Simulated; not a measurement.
**SrCrO3 (Pm-3m): how robust is the cRPA U?**

Aim: hold the target of a cRPA run on SrCrO3 (Pm-3m) and move one thing at a time.

Main program and level: unnamed code; constrained RPA on LDA, plane waves, PAW.

Report form: the programs' logs are mostly left out.

## 1. The starting structure

Symmetry: Pm-3m, No. 221, cubic system. The conventional cell has a = 3.820 Å, b = 3.820 Å, c = 3.820 Å, α = 90.00°, β = 90.00°, γ = 90.00°. Nearest to Sr lie 12 O at 2.70 Å. Nearest to Cr lie 6 O at 1.91 Å. Nearest to O lie 2 Cr at 1.91 Å and 4 Sr at 2.70 Å. Farther neighbours and most contacts between anions are not listed.

 The program's search for lower electronic states was switched off, so nothing shows that the state found is the lowest. The default PAW set here is soft_2. Its files were made with PBE.

## 2. Base: Cr d, bands v1 to c4, 4×4×4 mesh, medium accuracy

Constrained RPA screens the interaction with every transition except those inside the target bands, which a later many-body model would treat itself.

input.yaml

```yaml
crystal:
  lattice:
    - [0.0, -3.82, 0.0]
    - [0.0, 0.0, 3.82]
    - [-3.82, 0.0, 0.0]
  atoms:
    - { symbol: Sr, position: [0.0, 0.0, 0.0] }
    - { symbol: Cr, position: [0.5, 0.5, 0.5] }
    - { symbol: O, position: [0.5, 0.5, 0.0] }
    - { symbol: O, position: [0.5, 0.0, 0.5] }
    - { symbol: O, position: [0.0, 0.5, 0.5] }
kpoints:
  mp_grid: { grid: [8, 8, 8] }
hamiltonian:
  xc: lda
scf:
  occupations: { method: gaussian, width: 0.08 }
  n_extra_bands: 19
  max_iter: 150
  lower_state_search: "off"
output:
  crpa:
    kmesh: [4, 4, 4]
    target_bands: [v1, c4]
    projections: [{ species: Cr, l: d, shell: 3 }]
  local_orbitals:
    kmesh: [8, 8, 8]
    orbitals: [{ species: Cr, l: d, shell: 3 }]
    window: { bands: [v1, c4] }
    seedname: lo
```

On the command line:

```
> dft run input.yaml --threads 16 --pin off --max-ram 36864MiB --backend cpu --events-out ev --progress --plain --runs-dir out
```

Wall time 15 s (16 threads of Intel Xeon 6975P-C (Granite Rapids), shared host); peak memory 0.8 GiB; 2.9 min of CPU time.

This step gave:

```
U                                                 : 2.992 eV
U prime (inter-orbital)                           : 2.162 eV
J                                                 : 0.3951 eV
bare V                                            : 16.80 eV
bare J                                            : 0.5330 eV
stated bound on U                                 : 0.005264 eV
U over bare V                                     : 0.1781
electrons in the window                           : 2.000
head of the constrained inverse dielectric matrix : 0.1466
least eigenvalue of the projection's overlap      : 0.5297
target functions                                  : 5
bands in the sums                                 : 50
r.m.s. miss of the model bands                    : 0.003060 eV
width of the target bands                         : 6.132 eV
weight of the projected orbitals in the window    : 0.6914
```

On the Cr d shell, screening brings the on-site interaction from 16.8 eV down to U = 2.99 eV.

## 3. Changed: 6×6×6 mesh

Changes to input.yaml since step 2:

```diff
@@ -22,9 +22,4 @@
   crpa:
-    kmesh: [4, 4, 4]
+    kmesh: [6, 6, 6]
     target_bands: [v1, c4]
     projections: [{ species: Cr, l: d, shell: 3 }]
-  local_orbitals:
-    kmesh: [8, 8, 8]
-    orbitals: [{ species: Cr, l: d, shell: 3 }]
-    window: { bands: [v1, c4] }
-    seedname: lo
```

Run time: 84 s. Hardware: 16 threads; peak memory 0.98 GiB.

Numbers from this step:

| Item | Value |
| --- | --- |
| U | 2.982 eV |
| U prime (inter-orbital) | 2.160 eV |
| J | 0.3909 eV |
| bare V | 16.67 eV |
| bare J | 0.5289 eV |
| stated bound on U | 0.005352 eV |
| U over bare V | 0.1789 |
| electrons in the window | 2 |
| head of the constrained inverse dielectric matrix | 0.1603 |
| least eigenvalue of the projection's overlap | 0.5297 |
| target functions | 5 |
| bands in the sums | 50 |
| width of the target bands | 6.132 eV |
| weight of the projected orbitals in the window | 0.6914 |

On the Cr d shell, screening brings the on-site interaction from 16.7 eV down to U = 2.98 eV.

## 4. Changed: 2×2×2 mesh

Changes to input.yaml since step 3:

```diff
@@ -22,3 +22,3 @@
   crpa:
-    kmesh: [6, 6, 6]
+    kmesh: [2, 2, 2]
     target_bands: [v1, c4]
```

Wall time 2.8 s (16 threads); peak memory 0.69 GiB.

This step gave:

```
U                                                 : 3.476 eV
U prime (inter-orbital)                           : 2.566 eV
J                                                 : 0.4370 eV
bare V                                            : 17.91 eV
bare J                                            : 0.5739 eV
stated bound on U                                 : 0.005223 eV
U over bare V                                     : 0.1941
electrons in the window                           : 2.000
head of the constrained inverse dielectric matrix : 0.1223
least eigenvalue of the projection's overlap      : 0.5297
target functions                                  : 5
bands in the sums                                 : 50
width of the target bands                         : 6.132 eV
weight of the projected orbitals in the window    : 0.6914
```

On the Cr d shell, screening brings the on-site interaction from 17.9 eV down to U = 3.48 eV.

## 5. Changed: smooth pair densities

Changes to input.yaml since step 4:

```diff
@@ -22,4 +22,5 @@
   crpa:
-    kmesh: [2, 2, 2]
+    kmesh: [4, 4, 4]
     target_bands: [v1, c4]
     projections: [{ species: Cr, l: d, shell: 3 }]
+    pair_densities: pseudo
```

Run time: 20 s. Hardware: 16 threads; peak memory 0.73 GiB.

Numbers from this step:

| Quantity | Value |
| --- | --- |
| U | 3.022 eV |
| U prime (inter-orbital) | 2.157 eV |
| J | 0.4124 eV |
| bare V | 16.80 eV |
| bare J | 0.5330 eV |
| stated bound on U | 0.001281 eV |
| U over bare V | 0.1799 |
| electrons in the window | 2.000 |
| head of the constrained inverse dielectric matrix | 0.1467 |
| least eigenvalue of the projection's overlap | 0.5297 |
| target functions | 5 |
| bands in the sums | 50 |
| width of the target bands | 6.132 eV |
| weight of the projected orbitals in the window | 0.6914 |

On the Cr d shell, screening brings the on-site interaction from 16.8 eV down to U = 3.02 eV.

## 6. Changed: accuracy high

Changes to input.yaml since step 5:

```diff
@@ -25,2 +25,2 @@
     projections: [{ species: Cr, l: d, shell: 3 }]
-    pair_densities: pseudo
+    accuracy: high
```

Run time: 26 s. Hardware: 16 threads; peak memory 0.89 GiB; 5 min of CPU time.

Numbers from this step:

| Quantity | Value |
| --- | --- |
| U | 2.993 eV |
| U prime (inter-orbital) | 2.162 eV |
| J | 0.3952 eV |
| bare V | 16.80 eV |
| bare J | 0.5330 eV |
| stated bound on U | 2.37e-4 eV |
| U over bare V | 0.1782 |
| electrons in the window | 2.000 |
| head of the constrained inverse dielectric matrix | 0.1466 |
| least eigenvalue of the projection's overlap | 0.5297 |
| target functions | 5 |
| bands in the sums | 50 |
| width of the target bands | 6.132 eV |
| weight of the projected orbitals in the window | 0.6914 |

On the Cr d shell, screening brings the on-site interaction from 16.8 eV down to U = 2.99 eV.

## 7. Changed: more bands than orbitals

Changes to input.yaml since step 6:

```diff
@@ -23,4 +23,3 @@
     kmesh: [4, 4, 4]
-    target_bands: [v1, c4]
+    target_bands: [v1, c5]
     projections: [{ species: Cr, l: d, shell: 3 }]
-    accuracy: high
```

Run time: 0.1 s. Hardware: 16 threads; peak memory 0.1 GiB.

The program refused the input before any cycle.

The program's message: “Error: invalid value for `output.crpa.projections`: 5 orbital(s) selected but the target window spans 6 band(s); name one orbital per band of it”

The fault put into this input: more bands than orbitals.

## 8. Changed: potentials

Changes to input.yaml since step 7:

```diff
@@ -15,2 +15,3 @@
   xc: lda
+  pseudopotentials: { kind: paw, source: dft }
 scf:
@@ -23,3 +24,3 @@
     kmesh: [4, 4, 4]
-    target_bands: [v1, c5]
+    target_bands: [v1, c4]
     projections: [{ species: Cr, l: d, shell: 3 }]
```

The job ended after 41 s (16 threads; peak memory 1.6 GiB; 9.2 min of CPU time).

Numbers from this step:

```
U                                                 : 2.991 eV
U prime (inter-orbital)                           : 2.165 eV
J                                                 : 0.3937 eV
bare V                                            : 16.79 eV
bare J                                            : 0.5325 eV
stated bound on U                                 : 0.008418 eV
U over bare V                                     : 0.1781
electrons in the window                           : 2.000
head of the constrained inverse dielectric matrix : 0.1466
least eigenvalue of the projection's overlap      : 0.5268
target functions                                  : 5
bands in the sums                                 : 50
width of the target bands                         : 6.142 eV
weight of the projected orbitals in the window    : 0.6898
```

On the Cr d shell, screening brings the on-site interaction from 16.8 eV down to U = 2.99 eV.

## 9. Side by side

Times are wall times on 16 threads of Intel Xeon 6975P-C (Granite Rapids), shared host, good to a factor of about two.

```csv
run,bare V (eV),U (eV),J (eV),bound on U (eV),width (eV),time
target window,16.80,2.992,0.395,0.0053,6.13,15 s
6×6×6 mesh,16.67,2.982,0.391,0.0054,6.13,84 s
2×2×2 mesh,17.91,3.476,0.437,0.0052,6.13,2.8 s
smooth pair densities,16.80,3.022,0.412,0.0013,6.13,20 s
accuracy high,16.80,2.993,0.395,0.0002,6.13,26 s
potentials,16.79,2.991,0.394,0.0084,6.14,41 s
```

## 10. Outcome

- target window: U 2.99 eV, J 0.40 eV
- 6×6×6 mesh: U 2.98 eV, J 0.39 eV
- 2×2×2 mesh: U 3.48 eV, J 0.44 eV
- smooth pair densities: U 3.02 eV, J 0.41 eV
- accuracy high: U 2.99 eV, J 0.40 eV
- potentials: U 2.99 eV, J 0.39 eV

6×6×6 mesh moves U by −0.01 eV (within the solver's bounds, for the mean over orbitals) at 5.5 times the time. 2×2×2 mesh moves U by +0.48 eV at 0.18 times the time. Smooth pair densities moves U by +0.03 eV. Accuracy high moves U by +0.001 eV (within the solver's bounds, for the mean over orbitals). Potentials moves U by −0.001 eV (within the solver's bounds, for the mean over orbitals) at 2.7 times the time. The printed bound covers the solver alone, not the mesh. The parent state is non-magnetic and the interaction static (zero frequency); U depends on the window and the orbitals, so it belongs to this model alone.

[Paths, hosts, dates, memory and timing lines, banners, echoed tables and standing remarks are left out of the program output.]

[Logs are printed without paths, hosts, clocks, repeated set-up lines and the standing remarks that a program may print on its own settings, such as how far it seeks lower states.]

[Runs of the session that timed out or met a known fault of the program may be left out.]

[Hosts, paths, dates, database ids (printed as entryN), source tags and the programs' standing remarks are cut or masked in the printed files.]
